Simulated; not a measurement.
# Calculated records

```
! title: BaMn3, from a guessed structure to a relaxed one
! method: DFT, PBEsol, plane-wave PAW, files of the set soft_1, scalar-relativistic, ferromagnetic start, cell and ions relaxed at zero pressure; PAW set soft_1 (and 1 further level or step)
! program: unnamed code
! settings of one run: cutoff 420 eV, 6×6×6 k-mesh, Fermi-Dirac occupations, smearing width 0.05 eV, collinear spin, PAW set soft 1, starting moments 0 4 4 4 μB
! cost: 2 runs, 12 s in all on 4 threads of Intel Xeon 6975P-C (Granite Rapids), shared host (the runs of this entry)
! notes: The run is spin-polarised, with a total moment of 10.44 μB a cell (absolute 10.72). Bands cross the Fermi level, so it is a metal or semimetal at this level. Spin-orbit coupling is left out, which can matter for elements this heavy.
! space group, relaxed: Pm-3m
! conventional cell: a = 4.214, b = 4.214, c = 4.214 Å; α = 90.0°, β = 90.0°, γ = 90.0°
! volume per atom: 18.71 Å³ (guess 22.09)
! total moment: 10.44 μB in the cell of 4 atoms
CELL_PARAMETERS angstrom
4.21440 0.00000 0.00000
0.00000 4.21440 0.00000
0.00000 0.00000 4.21440
ATOMIC_POSITIONS crystal
Ba 0.00000 0.00000 0.00000
Mn 0.50000 0.50000 0.00000
Mn 0.50000 0.00000 0.50000
Mn 0.00000 0.50000 0.50000
```

[Logs are printed without paths, hosts, clocks, repeated set-up lines and the standing remarks that a program may print on its own settings, such as how far it seeks lower states.]

[Hosts, paths, dates, database ids (printed as entryN), source tags and the programs' standing remarks are cut or masked in the printed files.]
